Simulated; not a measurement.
# Scatterers in a linear Ag chain

Aim: how strongly do single defects scatter electrons in this chain?

Program: an electronic-structure code. Level of theory: DFT PBEsol, plane waves, PAW; relaxation of a chain's period, in the first sound run; inputs show where later runs differ. Results are calculated unless marked as measured.

### Step 1. Set-up

The cell holds 1 atom: 1 Ag. Its edges and angles: a = 7.500 Å, b = 7.500 Å, c = 2.697 Å, α = 90.0°, β = 90.0°, γ = 90.0°. Vacuum lies along a and b. The structure's axis is c.

As a file:

```cif
data_structure
_symmetry_space_group_name_H-M 'P 1'
_symmetry_Int_Tables_number 1
_cell_length_a 7.5000
_cell_length_b 7.5000
_cell_length_c 2.6970
_cell_angle_alpha 90.000
_cell_angle_beta 90.000
_cell_angle_gamma 90.000
_cell_volume 151.71
loop_
_atom_site_label
_atom_site_type_symbol
_atom_site_fract_x
_atom_site_fract_y
_atom_site_fract_z
_atom_site_occupancy
Ag1 Ag 0.50000 0.50000 0.00000 1
```

### Step 2. Relaxation of atoms and period

Band widths follow the bond lengths, so the chain is relaxed first. The atoms and the third cell vector are free; the box across stays fixed as vacuum. Moments are seeded so that a magnetic state can form if it lies lower. A Fermi-Dirac smearing is set since the result may be a metal. The pressure printed is a third of the stress's trace over the whole box, vacuum included; only the stress along the axis is relaxed.

File input.yaml:

```yaml
crystal:
  lattice:
    - [7.5, 0.0, 0.0]
    - [0.0, 7.5, 0.0]
    - [0.0, 0.0, 2.697]
  atoms:
    - { symbol: Ag, position: [0.5, 0.5, 0.0], spin: 0.5 }
magnetization:
  spin_polarized: true
kpoints:
  mp_grid: { grid: [1, 1, 30] }
scf:
  occupations: { method: fermi_dirac, width: 0.05 }
hamiltonian:
  xc: pbesol
relax:
  cell: { fix: [a, b, alpha, beta, gamma] }
  max_steps: 60
```

The run is started by

```sh
$ dft run input.yaml --threads 4 --pin off --max-ram 8192MiB --backend cpu --events-out ev --progress --plain --runs-dir out
```

Numbers of over 12 decimals in the logs are rounded to 6 here.

The log of the run:

```text
Engine: dft, x86_64-unknown-linux-gnu
Pseudopotentials: kind: paw
Pseudopotential: Ag, paw, valence charge 19, recommended cutoff 420 eV (normal), Ag.paw
Functional definition: PBEsol
  exchange = pbesol_x
  correlation = pbesol_c
Crystal: 1 atoms, lattice volume = 151.706 Å³
Basis set: ecut = 420 eV, 3017 PW (Γ), exchange–correlation on 108×108×40 points (8 copies of the dense FFT grid, shifted against one another)
Bands: 14, of which v1, the nominal top of the filled ones, is band 10 counted from 1 (9 counted from 0)
Symmetry: 16 space group operations
Space group: P4/mmm (ITA 123), of the structure as read, at distance tolerance 5.3e-5 Å
Magnetic group: BNS 123.339 (UNI 999), of the structure as read, at distance tolerance 5.3e-5 Å
k-points: 16 of 30
Non-local potential: Ag, projectors of the file, l = 0: 3, l = 1: 2, l = 2: 2, l = 3: 1
PAW form: soft (Blöchl's): semilocal exchange-correlation on the pseudo side does not see the compensation charge
PAW frozen core: Ag, regenerated for the run's functional, and the local potential with it (the file was generated under x = pbe(κ = 0.804, μ = 0.219515), c = pbe(β = 0.066725))
PAW one-centre angular grid: Ag, 590 points (default); XC on 64 Gauss nodes
Initial density: superposition of atomic densities (neutral atoms: chi_scale 0, normalization atom)
Starting moments: Σ|m| = 0.5 μB on 1 of 1 site
Initial wavefunctions: pseudopotential atomic-orbital guess
Functional: x = pbesol(κ = 0.804, μ = 0.123457), c = pbesol(β = 0.046)
iter 1 solved again at ethr=5.35e-4 eV; its pass at ethr=3.10e-3 eV (dr2=1.02e-1 eV) is discarded
SCF iter   1: F=—  HF=-7520.466865 eV  |F-HF|=—  |Δ(HF+E_count)|=         —  Δρ=1.51e-2 (↑1.51e-2 ↓8.20e-3)  dr2=1.05e-1  dr2_m=1.80e-1  M=0.014 μB ∫|m|=0.034 μB  β_m=0.30  ethr=5.35e-4  ⟨swp⟩=1.0  Hψ=2890  notcnv=0
preconditioner: auto → Resta (q_TF=auto, 1.930 Å⁻¹)  ε∞=2.6  [insulator: Δε(μ)=0.199 eV  Ē_g=7.929 eV  σ=0.050 eV  W_gap=0.76  n_scr=20 (ndim 8)  ℏωp=10.0 eV  f_vac=0.721  D(μ)=0.32/eV (n_scr^D=0)  ε∞_Penn≈2.6  vacuum switching on, ρ_ref=4.6e-3 e/Å³]
spin=Collinear: Resta preconditioning applied to the charge; magnetization (m = ρ↑ − ρ↓) channel mixes plain (no charge-response kernel on spin).
SCF iter   2: F=—  HF=-7520.463899 eV  |F-HF|=—  |Δ(HF+E_count)|=   2.97e-3  Δρ=9.29e-3 (↑9.29e-3 ↓7.39e-3)  dr2=1.70e-2  dr2_m=9.32e-2  M=0.009 μB ∫|m|=0.026 μB  β_m=0.30  ethr=5.35e-4  ⟨swp⟩=2.7  Hψ=723  notcnv=0
SCF iter   3: F=—  HF=-7520.471734 eV  |F-HF|=—  |Δ(HF+E_count)|=   7.84e-3  Δρ=6.07e-3 (↑5.84e-3 ↓6.07e-3)  dr2=3.31e-3  dr2_m=4.82e-2  M=0.005 μB ∫|m|=0.020 μB  β_m=0.30  ethr=8.93e-5  ⟨swp⟩=2.1  Hψ=814  notcnv=0
SCF iter   4: F=—  HF=-7520.476924 eV  |F-HF|=—  |Δ(HF+E_count)|=   5.19e-3  Δρ=4.25e-3 (↑4.22e-3 ↓4.25e-3)  dr2=1.25e-4  dr2_m=2.49e-2  M=0.003 μB ∫|m|=0.015 μB  β_m=0.30  ethr=1.74e-5  ⟨swp⟩=3.0  Hψ=746  notcnv=0
SCF iter   5: F=—  HF=-7520.479525 eV  |F-HF|=—  |Δ(HF+E_count)|=   2.60e-3  Δρ=3.06e-3 (↑3.06e-3 ↓3.03e-3)  dr2=6.05e-5  dr2_m=1.29e-2  M=0.002 μB ∫|m|=0.011 μB  β_m=0.30  ethr=6.58e-7  ⟨swp⟩=2.2  Hψ=657  notcnv=0
SCF iter   6: F=—  HF=-7520.480864 eV  |F-HF|=—  |Δ(HF+E_count)|=   1.34e-3  Δρ=2.19e-3 (↑2.19e-3 ↓2.19e-3)  dr2=1.51e-6  dr2_m=6.67e-3  M=0.001 μB ∫|m|=0.009 μB  β_m=0.30  ethr=3.19e-7  ⟨swp⟩=2.0  Hψ=792  notcnv=0
SCF iter   7: F=—  HF=-7520.481543 eV  |F-HF|=—  |Δ(HF+E_count)|=   6.79e-4  Δρ=1.58e-3 (↑1.58e-3 ↓1.58e-3)  dr2=6.81e-7  dr2_m=3.46e-3  M=0.001 μB ∫|m|=0.006 μB  β_m=0.30  ethr=7.94e-9  ⟨swp⟩=3.2  Hψ=901  notcnv=0
Mixer restart at iter 7: flushing history
spin-set hold released at iteration 7 (site moments contracting): the magnetisation degrees of freedom join the quasi-Newton model from the next iteration; the mixer history was flushed
SCF iter   8: F=—  HF=-7520.481891 eV  |F-HF|=—  |Δ(HF+E_count)|=   3.49e-4  Δρ=1.14e-3 (↑1.14e-3 ↓1.14e-3)  dr2=3.89e-7  dr2_m=1.80e-3  M=0.001 μB ∫|m|=0.005 μB  β_m=0.65  ethr=3.58e-9  ⟨swp⟩=3.2  Hψ=958  notcnv=0
SCF iter   9: F=—  HF=-7520.482262 eV  |F-HF|=—  |Δ(HF+E_count)|=   3.71e-4  Δρ=1.48e-5 (↑1.35e-5 ↓1.48e-5)  dr2=1.86e-8  dr2_m=2.76e-7  M=-0.000 μB ∫|m|=0.000 μB  β_m=0.82  ethr=2.05e-9  ⟨swp⟩=3.0  Hψ=932  notcnv=0
SCF iter  10: F=—  HF=-7520.482256 eV  |F-HF|=—  |Δ(HF+E_count)|=   6.24e-6  Δρ=6.12e-6 (↑6.12e-6 ↓3.92e-6)  dr2=9.43e-9  dr2_m=3.41e-8  M=-0.000 μB ∫|m|=0.000 μB  β_m=0.91  ethr=9.80e-11  ⟨swp⟩=4.0  Hψ=1338  notcnv=0
SCF iter  11: F=—  HF=-7520.482256 eV  |F-HF|=—  |Δ(HF+E_count)|=   7.94e-8  Δρ=2.90e-6 (↑2.03e-6 ↓2.90e-6)  dr2=3.01e-8  dr2_m=4.10e-10  M=-0.000 μB ∫|m|=0.000 μB  β_m=0.69  ethr=4.97e-11  ⟨swp⟩=3.5  Hψ=1268  notcnv=0
SCF iter  12: F=—  HF=-7520.482256 eV  |F-HF|=—  |Δ(HF+E_count)|=   8.75e-9  Δρ=2.54e-7 (↑2.54e-7 ↓1.73e-7)  dr2=5.68e-11  dr2_m=5.70e-11  M=-0.000 μB ∫|m|=0.000 μB  β_m=0.85  ethr=4.97e-11  ⟨swp⟩=3.3  Hψ=1216  notcnv=0
SCF iter  13: F=-7520.482256 eV  HF=-7520.482256 eV  |F-HF|=1.00e-11  |Δ(HF+E_count)|=  1.81e-10  Δρ=1.47e-8 (↑1.47e-8 ↓1.32e-8)  dr2=1.61e-12  dr2_m=2.31e-14  M=-0.000 μB ∫|m|=0.000 μB  ethr=1.00e-12  ⟨swp⟩=2.1  Hψ=883  notcnv=0
WARN: the starting moments were not kept: the SCF closed with an absolute magnetisation of 1.6e-7 μB, where they sum to 0.5 μB in size (1 site). That is at most 0.1 of that sum. Measured as dr2_m measures the in/out step, that magnetisation stands 7.0e-15 eV from none, at or under the dr2_threshold of 1.0e-7 eV: it is no larger than a step whose dr2_m would equal this threshold. The system may hold no moment; this SC [...]
SCF 1 converged in 13 iterations: F = -7520.482256 eV  dr2 = 1.61e-12
  greatest PAW one-centre occupation: 1.001 electrons in one spin orbital (limit 2), on the Ag atom at site 0 (counted from 0), in its partial waves of l = 0
relax step   1: F+E_penalty+E_count = -7520.48225614 eV  Δ(F+E_penalty+E_count) = +0.000e0 eV  max|allowed force component| = 0.000e0 eV/Å  Δτ_max = 0.0000 Å  P = -0.478 GPa  Ω = 151.706 Å³  fix = [a, b, alpha, beta, gamma]  reactions: a -0.128, b -0.128 GPa  (13 SCF iters, dr2 threshold 1.00e-7 eV, accepted)
Crystal: 1 atoms, lattice volume = 148.599 Å³
Basis set: ecut = 420 eV, 2929 PW (Γ), exchange–correlation on 108×108×40 points (8 copies of the dense FFT grid, shifted against one another)
Initial density: handed on by an earlier stage of this run
Starting moments: Σ|m| = 0.5 μB on 1 of 1 site; this step starts from the density that it was given
Initial wavefunctions: those handed on with the density
iter 1 solved again at ethr=1.57e-6 eV; its pass at ethr=3.10e-3 eV (dr2=2.98e-4 eV) is discarded
[...]
SCF iter   4: F=—  HF=-7520.505067 eV  |F-HF|=—  |Δ(HF+E_count)|=   6.46e-6  Δρ=7.50e-6 (↑7.50e-6 ↓5.49e-6)  dr2=3.59e-7  dr2_m=2.63e-8  M=0.000 μB ∫|m|=0.000 μB  β_m=0.81  ethr=5.00e-8  ⟨swp⟩=2.4  Hψ=710  notcnv=0
iter 5 did not close the SCF: its close was put off for a magnetic moment that had not settled (scf_convergence_deferred on its scf_iter line)
SCF iter   5: F=-7520.505068 eV  HF=-7520.505068 eV  |F-HF|=1.00e-8  |Δ(HF+E_count)|=   2.16e-7  Δρ=1.86e-6 (↑1.37e-6 ↓1.86e-6)  dr2=1.53e-8  dr2_m=4.17e-10  M=-0.000 μB ∫|m|=0.000 μB  β_m=0.90  ethr=5.26e-10  ⟨swp⟩=4.0  Hψ=1335  notcnv=0
iter 6 did not close the SCF: its close was put off for a magnetic moment that had not settled (scf_convergence_deferred on its scf_iter line)
SCF iter   6: F=-7520.505068 eV  HF=-7520.505068 eV  |F-HF|=1.76e-10  |Δ(HF+E_count)|=   1.36e-8  Δρ=2.50e-7 (↑2.50e-7 ↓1.54e-7)  dr2=1.27e-10  dr2_m=2.39e-11  M=-0.000 μB ∫|m|=0.000 μB  β_m=0.95  ethr=8.04e-11  ⟨swp⟩=2.0  Hψ=1253  notcnv=0
SCF iter   7: F=-7520.505068 eV  HF=-7520.505068 eV  |F-HF|=8.19e-12  |Δ(HF+E_count)|=  2.39e-10  Δρ=2.72e-8 (↑2.00e-8 ↓2.72e-8)  dr2=1.15e-12  dr2_m=3.84e-13  M=-0.000 μB ∫|m|=0.000 μB  ethr=1.00e-12  ⟨swp⟩=1.0  Hψ=1197  notcnv=0
the starting moments were not kept: the SCF closed with an absolute magnetisation of 2.2e-7 μB, where they sum to 0.5 μB in size (1 site). That is at most 0.1 of that sum. Measured as dr2_m measures the in/out step, that magnetisation stands 1.5e-14 eV from none, at or under the dr2_threshold of 1.0e-7 eV: it is no larger than a step whose dr2_m would equal this threshold.
SCF 3 converged in 7 iterations: F = -7520.505068 eV  dr2 = 1.15e-12
relax step   3: F+E_penalty+E_count = -7520.50506757 eV  Δ(F+E_penalty+E_count) = -5.010e-3 eV  max|allowed force component| = 0.000e0 eV/Å  Δτ_max = 0.0000 Å  P = -0.016 GPa  Ω = 145.144 Å³  energy of the carried Pulay correction = +2.547e-4 eV  fix = [a, b, alpha, beta, gamma]  reactions: a -0.129, b -0.129 GPa  (7 SCF iters, dr2 threshold 1.00e-7 eV, accepted)
[...]
relax step   4: F+E_penalty+E_count = -7520.50552797 eV  Δ(F+E_penalty+E_count) = -4.604e-4 eV  max|allowed force component| = 0.000e0 eV/Å  Δτ_max = 0.0000 Å  P = -0.094 GPa  Ω = 146.014 Å³  energy of the carried Pulay correction = +2.205e-4 eV  fix = [a, b, alpha, beta, gamma]  reactions: a -0.129, b -0.129 GPa  (6 SCF iters, dr2 threshold 1.00e-7 eV, accepted)
Basis set: ecut = 420 eV, 2857 PW (Γ), exchange–correlation on 108×108×36 points (8 copies of the dense FFT grid, shifted against one another)
Initial wavefunctions: pseudopotential atomic-orbital guess (no wavefunctions were taken with the density)
iter 1 solved again at ethr=2.69e-7 eV; its pass at ethr=3.10e-3 eV (dr2=5.10e-5 eV) is discarded
SCF iter   1: F=—  HF=-7520.505252 eV  |F-HF|=—  |Δ(HF+E_count)|=         —  Δρ=2.26e-5 (↑2.26e-5 ↓2.26e-5)  dr2=4.58e-7  dr2_m=1.23e-12  M=0.000 μB ∫|m|=0.000 μB  β_m=0.30  ethr=2.69e-7  ⟨swp⟩=3.0  Hψ=3522  notcnv=0
preconditioner: auto → Resta (q_TF=auto, 1.942 Å⁻¹)  ε∞=2.5  [insulator: Δε(μ)=0.345 eV  Ē_g=8.409 eV  σ=0.050 eV  W_gap=0.94  n_scr=20 (ndim 8)  ℏωp=10.2 eV  f_vac=0.732  D(μ)=0.16/eV (n_scr^D=0)  ε∞_Penn≈2.5  vacuum switching on, ρ_ref=5.1e-3 e/Å³]
spin=Collinear: Resta preconditioning applied to the charge; magnetization (m = ρ↑ − ρ↓) channel mixes plain (no charge-response kernel on spin).
SCF iter   2: F=—  HF=-7520.505257 eV  |F-HF|=—  |Δ(HF+E_count)|=   5.06e-6  Δρ=1.51e-5 (↑1.51e-5 ↓1.51e-5)  dr2=1.87e-7  dr2_m=6.53e-13  M=0.000 μB ∫|m|=0.000 μB  β_m=0.51  ethr=2.41e-9  ⟨swp⟩=2.8  Hψ=753  notcnv=0
SCF iter   3: F=—  HF=-7520.505258 eV  |F-HF|=—  |Δ(HF+E_count)|=   2.13e-7  Δρ=3.92e-6 (↑3.92e-6 ↓3.92e-6)  dr2=1.18e-8  dr2_m=7.05e-14  M=0.000 μB ∫|m|=0.000 μB  β_m=0.54  ethr=9.87e-10  ⟨swp⟩=2.6  Hψ=752  notcnv=0
SCF iter   4: F=—  HF=-7520.505258 eV  |F-HF|=—  |Δ(HF+E_count)|=   2.00e-8  Δρ=4.53e-7 (↑4.52e-7 ↓4.53e-7)  dr2=2.48e-10  dr2_m=6.59e-15  M=0.000 μB ∫|m|=0.000 μB  β_m=0.76  ethr=6.20e-11  ⟨swp⟩=2.0  Hψ=750  notcnv=0
SCF iter   5: F=-7520.505258 eV  HF=-7520.505258 eV  |F-HF|=2.73e-12  |Δ(HF+E_count)|=   1.31e-9  Δρ=2.70e-8 (↑2.69e-8 ↓2.70e-8)  dr2=2.13e-12  dr2_m=9.14e-17  M=0.000 μB ∫|m|=0.000 μB  ethr=1.00e-12  ⟨swp⟩=4.0  Hψ=2009  notcnv=0
the starting moments were not kept: the SCF closed with an absolute magnetisation of 3.5e-9 μB, where they sum to 0.5 μB in size (1 site). That is at most 0.1 of that sum. Measured as dr2_m measures the in/out step, that magnetisation stands 2.9e-18 eV from none, at or under the dr2_threshold of 1.0e-11 eV: it is no larger than a step whose dr2_m would equal this threshold.
SCF 5 converged in 5 iterations: F = -7520.505258 eV  dr2 = 2.13e-12
relax step   5: F+E_penalty+E_count = -7520.50525771 eV  Δ(F+E_penalty+E_count) = +2.703e-4 eV  max|allowed force component| = 0.000e0 eV/Å  Δτ_max = 0.0000 Å  P = -0.093 GPa  Ω = 146.014 Å³  fix = [a, b, alpha, beta, gamma]  reactions: a -0.128, b -0.128 GPa  stress off target by 2.18e-2 GPa on what of the cell is left free  SCF on the basis re-selected at this cell (its energy is not comparable with the rows above)  (5 SCF iters)
basis re-selected at this cell: Δ(F+E_penalty+E_count) = +2.703e-4 eV, ΔP = +0.001 GPa vs the last step (what re-selecting the basis moved, of the pressure what is left beyond the Pulay correction that the steps carried, after the strain that the cell walked since its last selection, with what the two solves' SCF thresholds leave and, on support functions, any second-order correction that the steps lacked; it is no measure of the basis error at this ecutwfc). The dense FFT grid was sized anew with the basis: this SCF ran on 54×54×18 points, the steps before it on 54×54×20, so part of this shift can come from that change (see relax.cell in the input reference). [rest of the remark cut]
SCF converged after 5 iterations
Magnetization: 0.0000 μB (9.5000 up, 9.5000 down)
Absolute magnetization: 0.0000 μB (∫|ρ↑−ρ↓|, with the PAW one-centre terms)
Spin contamination: 0.0000 ħ² per cell (⟨S²⟩ above its minimum at these occupations)
Per-site moments (μB) at R_I (Å): [(-2.727447339592373e-10, 1.070771)]
Free energy (F): -7520.505258 eV
Harris-Foulkes:  -7520.505258 eV  (|F-HF|=2.73e-12)
Internal energy: -7520.503416 eV  (E = F + TS)
E sigma→0 (E₀):  -7520.504337 eV
Entropy (-TS):   -0.001842 eV (-1.842 meV/atom)
Fermi energy:    -2.665563 eV
--- Per-component energies (eV) ---
  E_band       = -582.985283
  E_kinetic    = 528.643700
  E_local      = -6218.206772  (includes V_loc(G=0)·N_el)
  E_nonlocal   = 84.638242
  E_hartree    = 2834.395109
  E_xc         = -181.127396
  E_vxc        = -230.806063  (∫ρ·V_xc dr)
  E_paw        = -3837.313315  (= ΣΔE_a)
  E_vpaw       = -416.045018  (= ΣTr[D̂ρ^β])
  E_aug_tail   = 0.000296  (compensation charges beyond the density's cutoff)
  E_ewald      = -731.856017
  E_core_change = 0.322739  (= ΣΔE_core)
  E_smearing   = -0.001842  (= −TS)
  E_closure    = 0.000000  (closes the sum)
  Σ components = -7520.505258   (vs F -7520.505258, Δ=0.00e0)
--- Forces (eV/Å), atoms counted from 1 ---
  atom   1  Ag    -0.00000000     0.00000000     0.00000000
  max |Σ_I F_I| component: 5.05e-29 eV/Å
--- Stress (GPa, compression-positive) ---
       -0.128194       0.000000       0.000000
        0.000000      -0.128194      -0.000000
        0.000000      -0.000000      -0.021792
  P = ⅓ Tr σ = -0.0927 GPa (-0.927 kbar)
--- Relaxed structure (4 steps of the walk, 4 accepted, 1 SCFs on fresh bases) ---
  F+E_penalty+E_count = -7520.50525771 eV   max|allowed force component| = 0.000e0 eV/Å   (the final SCF, on the basis selected at the relaxed cell)
  cell:  # Å, volume = 146.0143 Å³
    - [7.5, 0, 0]
    - [0, 7.5, 0]
    - [0, 0, 2.595809]
  atoms:
    - { symbol: Ag, position: [0.5, 0.5, 0] }
```

Run time: 4.9 s. Hardware: 4 threads of Intel Xeon 6975P-C (Granite Rapids), shared host; peak memory 0.48 GiB; 14 s of CPU time.

Step by step:

```csv
step,energy less that of the first step (eV),largest force component (eV/Å),pressure (GPa),volume (Å³)
1,0.0000,0.0000,-0.48,151.71
2,-0.0178,0.0000,-0.29,148.60
3,-0.0228,0.0000,-0.02,145.14
4,-0.0233,0.0000,-0.09,146.01
5*,-0.0230,0.0000,-0.09,146.01
```

Relaxation steps marked * repeat the geometry before them on a plane-wave basis chosen anew for their cell, so energy and pressure can jump there.

| cell as run | before | after | change |
| --- | --- | --- | --- |
| c (Å) | 2.697 | 2.596 | -3.8 % |

The relaxed structure:

```xyz
1
Lattice="7.5000 0.0000 0.0000 0.0000 7.5000 0.0000 0.0000 0.0000 2.5958" Properties=species:S:1:pos:R:3
Ag    3.7500    3.7500    0.0000
```

Numbers from this step:

* energy at zero smearing: -7520.5043 eV
* cell length along the wire: 2.596 Å

The cell's length comes to 2.596 Å with no moment.

(Continued in part 2 of 5.)

[Logs are printed without paths, hosts, clocks, repeated set-up lines and the standing remarks that a program may print on its own settings, such as how far it seeks lower states.]

[Hosts, paths, dates, database ids (printed as entryN), source tags and the programs' standing remarks are cut or masked in the printed files.]
